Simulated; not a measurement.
# How the conductance of Ag/AlN/Ag changes with thickness, part 5 of 6

Wanted: T(E), the conductance and its decay constant for Ag/AlN/Ag. Both electrodes are Ag fcc(001); the barrier is AlN rock salt(001) (non-polar). In the first transport cell, after relaxation, the nearest pair of electrode and barrier is Ag–N at 2.61 Å, along the normal, at the lower face and Ag–N at 2.61 Å, along the normal, at the upper one. All share a net of side 2.878 Å, which strains the lower electrode by -1.9 % and the barrier by +0.0 %, against typed lattice constants near PBE's. The first steps treat the bulk electrodes alone.

PBE DFT, plane waves, PAW files (the session's first sound run).

So far, transmission at the Fermi level (a spin, zone mean): step 4 (transmission over a wide range of energy) 0.00173; step 5 (conductance on a fine mesh, atomic planes in the barrier 2, gap between the …) 0.0629; step 6 (conductance, atomic planes in the barrier 3, gap between the electrodes 9.33 Å) 0.0123; step 7 (conductance, 24 atoms) 0.00202. Also channels of the lower lead: step 4 0.924.

**8. Conductance on a fine mesh, atomic planes in the barrier 5, gap between the electrodes 13.4 Å**

Level of this step: PBE DFT, plane waves, PAW files; ballistic transmission by layer matching between semi-infinite leads.

System of this step: Ag/AlN/Ag. The cell holds 26 atoms: 16 Ag, 5 N and 5 Al. Cell: a = 2.878 Å, b = 2.878 Å, c = 57.015 Å, α = 90.0°, β = 90.0°, γ = 90.0°. Regions: left electrode, 8 atoms (8 Ag); barrier, 10 atoms (5 N and 5 Al); right electrode, 8 atoms (8 Ag). Vacuum lies along c.

Barrier layers are added or taken out in the middle, and the relaxed faces stay.

Input file input.yaml:

```yaml
crystal:
  lattice:
    - [2.878, 0.0, 0.0]
    - [0.0, 2.878, 0.0]
    - [0.0, 0.0, 57.0150494318]
  atoms:
    - { symbol: Ag, position: [0.5, 0.5, 0.122774602] }
    - { symbol: Ag, position: [0.0, 0.0, 0.1599832883] }
    - { symbol: Ag, position: [0.5, 0.5, 0.1971919747] }
    - { symbol: Ag, position: [0.0, 0.0, 0.2344006611] }
    - { symbol: Ag, position: [0.5, 0.5, 0.2716093474] }
    - { symbol: Ag, position: [0.0, 0.0, 0.3088180338] }
    - { symbol: Ag, position: [0.5, 0.5, 0.3460267202] }
    - { symbol: Ag, position: [0.0, 0.0, 0.3824954395] }
    - { symbol: "N", position: [0.0, 0.0, 0.4283194022] }
    - { symbol: Al, position: [0.5, 0.5, 0.428480402] }
    - { symbol: "N", position: [0.5, 0.5, 0.4643017093] }
    - { symbol: Al, position: [0.0, 0.0, 0.4643119197] }
    - { symbol: "N", position: [0.0, 0.0, 0.4999948703] }
    - { symbol: Al, position: [0.5, 0.5, 0.5000050808] }
    - { symbol: "N", position: [0.5, 0.5, 0.5356982529] }
    - { symbol: Al, position: [0.0, 0.0, 0.5356880201] }
    - { symbol: "N", position: [0.0, 0.0, 0.571680564] }
    - { symbol: Al, position: [0.5, 0.5, 0.5715195518] }
    - { symbol: Ag, position: [0.0, 0.0, 0.6175045601] }
    - { symbol: Ag, position: [0.5, 0.5, 0.6539732798] }
    - { symbol: Ag, position: [0.0, 0.0, 0.6911819662] }
    - { symbol: Ag, position: [0.5, 0.5, 0.7283906526] }
    - { symbol: Ag, position: [0.0, 0.0, 0.7655993389] }
    - { symbol: Ag, position: [0.5, 0.5, 0.8028080253] }
    - { symbol: Ag, position: [0.0, 0.0, 0.8400167117] }
    - { symbol: Ag, position: [0.5, 0.5, 0.877225398] }
kpoints:
  mp_grid: { grid: [10, 10, 1] }
scf:
  occupations: { method: fermi_dirac, width: 0.1 }
  max_iter: 150
hamiltonian:
  xc: pbe
output:
  transmission:
    kmesh: [28, 28]
    e_range: [-0.26, 0.27]
    de: 0.0375
    leads: [[3, 4], [22, 23]]
```

Launch:

```sh
> dft run input.yaml --threads 4 --pin off --max-ram 10240MiB --backend cpu --events-out ev --progress --plain --runs-dir out
```

Numbers of over 12 decimals in the logs are rounded to 6 here.

The log of the run:

```text
[...]
Crystal: 26 atoms, lattice volume = 472.249 Å³
Basis set: ecut = 420 eV, 9227 PW (Γ)
Bands: 207, of which v1, the nominal top of the filled ones, is band 172 counted from 1 (171 counted from 0)
Symmetry: 16 space group operations
[...]
k-points: 21 of 100
[...]
channels       : 8.890306e-1 a spin
[...]
slowest decay  : 0.0398 /Å at (0.5000, 0.1786)
[...]
filled         : 5.1 meV under the level at which it is neutral
    channels       : 8.992347e-1 a spin
[...]
slowest decay  : 0.1128 /Å at (0.4643, 0.3214)
  junction   : crystal 0 to crystal 1, 13.73 to 41.89 Å
    transmission   : 3.305734e-4 a spin
[...]
resistance     : 3.1693e0 Ω µm² beyond half of each lead's own
[key lines of the parts left out:]
SCF converged after 9 iterations
Free energy (F): -126065.706879 eV
Fermi energy:    11.265407 eV
```

Run time: 1.7 min. Hardware: 4 threads of Arm Neoverse V2, shared host; peak memory 2.7 GiB.

One spin. The transmission, zone mean by energy, zero at the Fermi level:

| energy (eV) | transmission, zone mean |
| --- | --- |
| -0.260 | 4.9e-4 |
| -0.223 | 5.6e-4 |
| -0.185 | 4.7e-4 |
| -0.147 | 4.2e-4 |
| -0.110 | 3.9e-4 |
| -0.072 | 3.6e-4 |
| -0.035 | 3.4e-4 |
| 0.003 | 3.3e-4 |
| 0.040 | 3.3e-4 |
| 0.077 | 3.3e-4 |
| 0.115 | 3.3e-4 |
| 0.152 | 3.4e-4 |
| 0.190 | 3.4e-4 |
| 0.228 | 3.5e-4 |
| 0.265 | 3.7e-4 |

G = 3.2e11 S/m² (1/G = 3.17 Ω µm²), 0.17 times the step before of this kind. The largest error estimate is 14 %, from the mesh across the current. In the worse lead the potential repeats within 21 meV, which the program lets pass.

**9. Conductance on a fine mesh, atomic planes in the barrier 6, gap between the electrodes 15.43 Å**

System of this step: Ag/AlN/Ag. The cell holds 28 atoms: 16 Ag, 6 N and 6 Al. Its edges and angles: a = 2.878 Å, b = 2.878 Å, c = 59.050 Å, α = 90.0°, β = 90.0°, γ = 90.0°. Regions: left electrode, 8 atoms (8 Ag); barrier, 12 atoms (6 N and 6 Al); right electrode, 8 atoms (8 Ag). Vacuum lies along c.

Barrier layers are added or taken out in the middle, and the relaxed faces stay.

Input file input.yaml:

```yaml
crystal:
  lattice:
    - [2.878, 0.0, 0.0]
    - [0.0, 2.878, 0.0]
    - [0.0, 0.0, 59.0500967715]
  atoms:
    - { symbol: Ag, position: [0.5, 0.5, 0.1185434128] }
    - { symbol: Ag, position: [0.0, 0.0, 0.1544697738] }
    - { symbol: Ag, position: [0.5, 0.5, 0.1903961348] }
    - { symbol: Ag, position: [0.0, 0.0, 0.2263224958] }
    - { symbol: Ag, position: [0.5, 0.5, 0.2622488568] }
    - { symbol: Ag, position: [0.0, 0.0, 0.2981752178] }
    - { symbol: Ag, position: [0.5, 0.5, 0.3341015787] }
    - { symbol: Ag, position: [0.0, 0.0, 0.3693134742] }
    - { symbol: "N", position: [0.0, 0.0, 0.4135582026] }
    - { symbol: Al, position: [0.5, 0.5, 0.4137136539] }
    - { symbol: "N", position: [0.5, 0.5, 0.4483004492] }
    - { symbol: Al, position: [0.0, 0.0, 0.4483103077] }
    - { symbol: "N", position: [0.0, 0.0, 0.4827635144] }
    - { symbol: Al, position: [0.5, 0.5, 0.482773373] }
    - { symbol: "N", position: [0.5, 0.5, 0.5172265797] }
    - { symbol: Al, position: [0.0, 0.0, 0.5172364383] }
    - { symbol: "N", position: [0.0, 0.0, 0.5516995144] }
    - { symbol: Al, position: [0.5, 0.5, 0.5516896342] }
    - { symbol: "N", position: [0.5, 0.5, 0.5864417647] }
    - { symbol: Al, position: [0.0, 0.0, 0.5862863014] }
    - { symbol: Ag, position: [0.5, 0.5, 0.6306865255] }
    - { symbol: Ag, position: [0.0, 0.0, 0.6658984213] }
    - { symbol: Ag, position: [0.5, 0.5, 0.7018247822] }
    - { symbol: Ag, position: [0.0, 0.0, 0.7377511432] }
    - { symbol: Ag, position: [0.5, 0.5, 0.7736775042] }
    - { symbol: Ag, position: [0.0, 0.0, 0.8096038652] }
    - { symbol: Ag, position: [0.5, 0.5, 0.8455302262] }
    - { symbol: Ag, position: [0.0, 0.0, 0.8814565872] }
kpoints:
  mp_grid: { grid: [10, 10, 1] }
scf:
  occupations: { method: fermi_dirac, width: 0.1 }
  max_iter: 150
hamiltonian:
  xc: pbe
output:
  transmission:
    kmesh: [28, 28]
    e_range: [-0.26, 0.27]
    de: 0.0375
    leads: [[3, 4], [24, 25]]
```

The log of the run:

```text
[...]
Crystal: 28 atoms, lattice volume = 489.105 Å³
Basis set: ecut = 420 eV, 9537 PW (Γ)
Bands: 212, of which v1, the nominal top of the filled ones, is band 176 counted from 1 (175 counted from 0)
Symmetry: 16 space group operations
[...]
k-points: 21 of 100
[...]
channels       : 8.890306e-1 a spin
[...]
slowest decay  : 0.0398 /Å at (0.5000, 0.1786)
[...]
filled         : 5.1 meV under the level at which it is neutral
    channels       : 8.992347e-1 a spin
[...]
slowest decay  : 0.1128 /Å at (0.4643, 0.3214)
  junction   : crystal 0 to crystal 1, 13.73 to 43.93 Å
    transmission   : 6.760979e-5 a spin
[...]
resistance     : 1.5769e1 Ω µm² beyond half of each lead's own
[key lines of the parts left out:]
SCF converged after 9 iterations
Free energy (F): -126989.623496 eV
Fermi energy:    11.309355 eV
```

The job ended after 1.8 min (4 threads; peak memory 2.9 GiB; 6.7 min of CPU time).

G = 6.3e10 S/m² (1/G = 15.8 Ω µm²), 0.20 times the step before of this kind. The largest error estimate is 25 %, from the mesh across the current. In the worse lead the potential repeats within 21 meV, which the program lets pass.

**10. The series together**

Times are for 4 threads of Arm Neoverse V2, shared host. The runs compared:

| no. | gap between the electrodes (Å) | junction conductance (S/m²) | resistance-area product beyond the leads (Ω um²) | time | memory (GiB) |
| --- | --- | --- | --- | --- | --- |
| 1 | 7.29 | 5.88e13 | 0.01581 | 81 s | 2.3 |
| 2 | 9.33 | 1.17e13 | 0.08407 | 85 s | 2.5 |
| 3 | 11.36 | 1.89e12 | 0.5280 | 92 s | 2.6 |
| 4 | 13.4 | 3.15e11 | 3.169 | 1.7 min | 2.7 |
| 5 | 15.43 | 6.34e10 | 15.77 | 1.8 min | 2.9 |

The runs together. Transmission, zone mean against energy, zero at the Fermi level:

| energy (eV) | 7.29 | 9.33 | 11.36 | 13.4 | 15.43 |
| --- | --- | --- | --- | --- | --- |
| -0.260 | 0.0593 | 0.0144 | 0.00208 | 4.9e-4 | 7.6e-5 |
| -0.223 | 0.0597 | 0.0176 | 0.00206 | 5.6e-4 | 7.4e-5 |
| -0.185 | 0.0602 | 0.0160 | 0.00205 | 4.7e-4 | 7.3e-5 |
| -0.147 | 0.0606 | 0.0147 | 0.00204 | 4.2e-4 | 7.1e-5 |
| -0.110 | 0.0611 | 0.0149 | 0.00203 | 3.9e-4 | 7.0e-5 |
| -0.072 | 0.0617 | 0.0140 | 0.00202 | 3.6e-4 | 6.9e-5 |
| -0.035 | 0.0622 | 0.0126 | 0.00202 | 3.4e-4 | 6.8e-5 |
| 0.003 | 0.0629 | 0.0123 | 0.00202 | 3.3e-4 | 6.8e-5 |
| 0.040 | 0.0636 | 0.0121 | 0.00202 | 3.3e-4 | 6.7e-5 |
| 0.077 | 0.0643 | 0.0121 | 0.00203 | 3.3e-4 | 6.7e-5 |
| 0.115 | 0.0651 | 0.0121 | 0.00203 | 3.3e-4 | 6.7e-5 |
| 0.152 | 0.0660 | 0.0122 | 0.00204 | 3.4e-4 | 6.7e-5 |
| 0.190 | 0.0669 | 0.0124 | 0.00206 | 3.4e-4 | 6.7e-5 |
| 0.228 | 0.0679 | 0.0127 | 0.00207 | 3.5e-4 | 6.7e-5 |
| 0.265 | 0.0689 | 0.0132 | 0.00209 | 3.7e-4 | 6.8e-5 |

**11. Fit against thickness**

This step: Fit of the logarithm of the conductance against the barrier's thickness, from PBE DFT, plane waves, PAW files.

No new run: the logarithm is fitted against the thickness.

This step gave:

- decay constant of the conductance: 0.85 Å⁻¹
- r.m.s. misfit of ln G: 0.06

From the end points alone, β = ln(5.88e+13 / 6.34e+10) / 8.14 Å = 6.83 / 8.14 Å = 0.84 Å⁻¹.

**12. The same cell, other settings, 24 atoms**

This step: PBE DFT, plane waves, PAW files; ballistic transmission by layer matching between semi-infinite leads; changed: output.transmission.e_range = [1, -1].

System of this step: Ag/AlN/Ag. The cell holds 24 atoms: 16 Ag, 4 N and 4 Al. Its edges and angles: a = 2.878 Å, b = 2.878 Å, c = 54.980 Å, α = 90.0°, β = 90.0°, γ = 90.0°. Regions: left electrode, 8 atoms (8 Ag); barrier, 8 atoms (4 N and 4 Al); right electrode, 8 atoms (8 Ag). Vacuum lies along c.

The setting was drawn as a possible misstep, on purpose. Where the input is shown as a difference, that is against the step before, not the twin.

Input file input.yaml:

```yaml
crystal:
  lattice:
    - [2.878, 0.0, 0.0]
    - [0.0, 2.878, 0.0]
    - [0.0, 0.0, 54.980002092]
  atoms:
    - { symbol: Ag, position: [0.5, 0.5, 0.1273190203] }
    - { symbol: Ag, position: [0.0, 0.0, 0.1659049608] }
    - { symbol: Ag, position: [0.5, 0.5, 0.2044909014] }
    - { symbol: Ag, position: [0.0, 0.0, 0.2430768419] }
    - { symbol: Ag, position: [0.5, 0.5, 0.2816627825] }
    - { symbol: Ag, position: [0.0, 0.0, 0.3202487231] }
    - { symbol: Ag, position: [0.5, 0.5, 0.3588346636] }
    - { symbol: Ag, position: [0.0, 0.0, 0.3966532477] }
    - { symbol: "N", position: [0.0, 0.0, 0.4441733532] }
    - { symbol: Al, position: [0.5, 0.5, 0.4443403123] }
    - { symbol: "N", position: [0.5, 0.5, 0.4814875209] }
    - { symbol: Al, position: [0.0, 0.0, 0.4814981093] }
    - { symbol: "N", position: [0.0, 0.0, 0.5185124399] }
    - { symbol: Al, position: [0.5, 0.5, 0.5185018284] }
    - { symbol: "N", position: [0.5, 0.5, 0.5558266118] }
    - { symbol: Al, position: [0.0, 0.0, 0.5556596398] }
    - { symbol: Ag, position: [0.5, 0.5, 0.6033467519] }
    - { symbol: Ag, position: [0.0, 0.0, 0.6411653364] }
    - { symbol: Ag, position: [0.5, 0.5, 0.6797512769] }
    - { symbol: Ag, position: [0.0, 0.0, 0.7183372175] }
    - { symbol: Ag, position: [0.5, 0.5, 0.7569231581] }
    - { symbol: Ag, position: [0.0, 0.0, 0.7955090986] }
    - { symbol: Ag, position: [0.5, 0.5, 0.8340950392] }
    - { symbol: Ag, position: [0.0, 0.0, 0.8726809797] }
kpoints:
  mp_grid: { grid: [10, 10, 1] }
scf:
  occupations: { method: fermi_dirac, width: 0.1 }
  max_iter: 150
hamiltonian:
  xc: pbe
output:
  transmission:
    kmesh: [12, 12]
    e_range: [1, -1]
    de: 0.1
    leads: [[3, 4], [20, 21]]
  dos: { projected: true, e_range: [-6, 5], de: 0.05 }
  write_potential: true
  write_density: true
  volumetric_format: npy
```

The log of the run:

```text
Error: invalid value for `output.transmission.e_range`: [1, -1] eV must be finite with min < max
```

Elapsed: 0.04 s, on 4 threads; peak memory 0.075 GiB.

The input was rejected at the start.

The program's message: “Error: invalid value for `output.transmission.e_range`: [1, -1] eV must be finite with min < max”

The change that led to it: output.transmission.e_range = [1, -1].

(Continued in part 6 of 6.)

[Logs are printed without paths, hosts, clocks, repeated set-up lines and the standing remarks that a program may print on its own settings, such as how far it seeks lower states.]

[Hosts, paths, dates, database ids (printed as entryN), source tags and the programs' standing remarks are cut or masked in the printed files.]
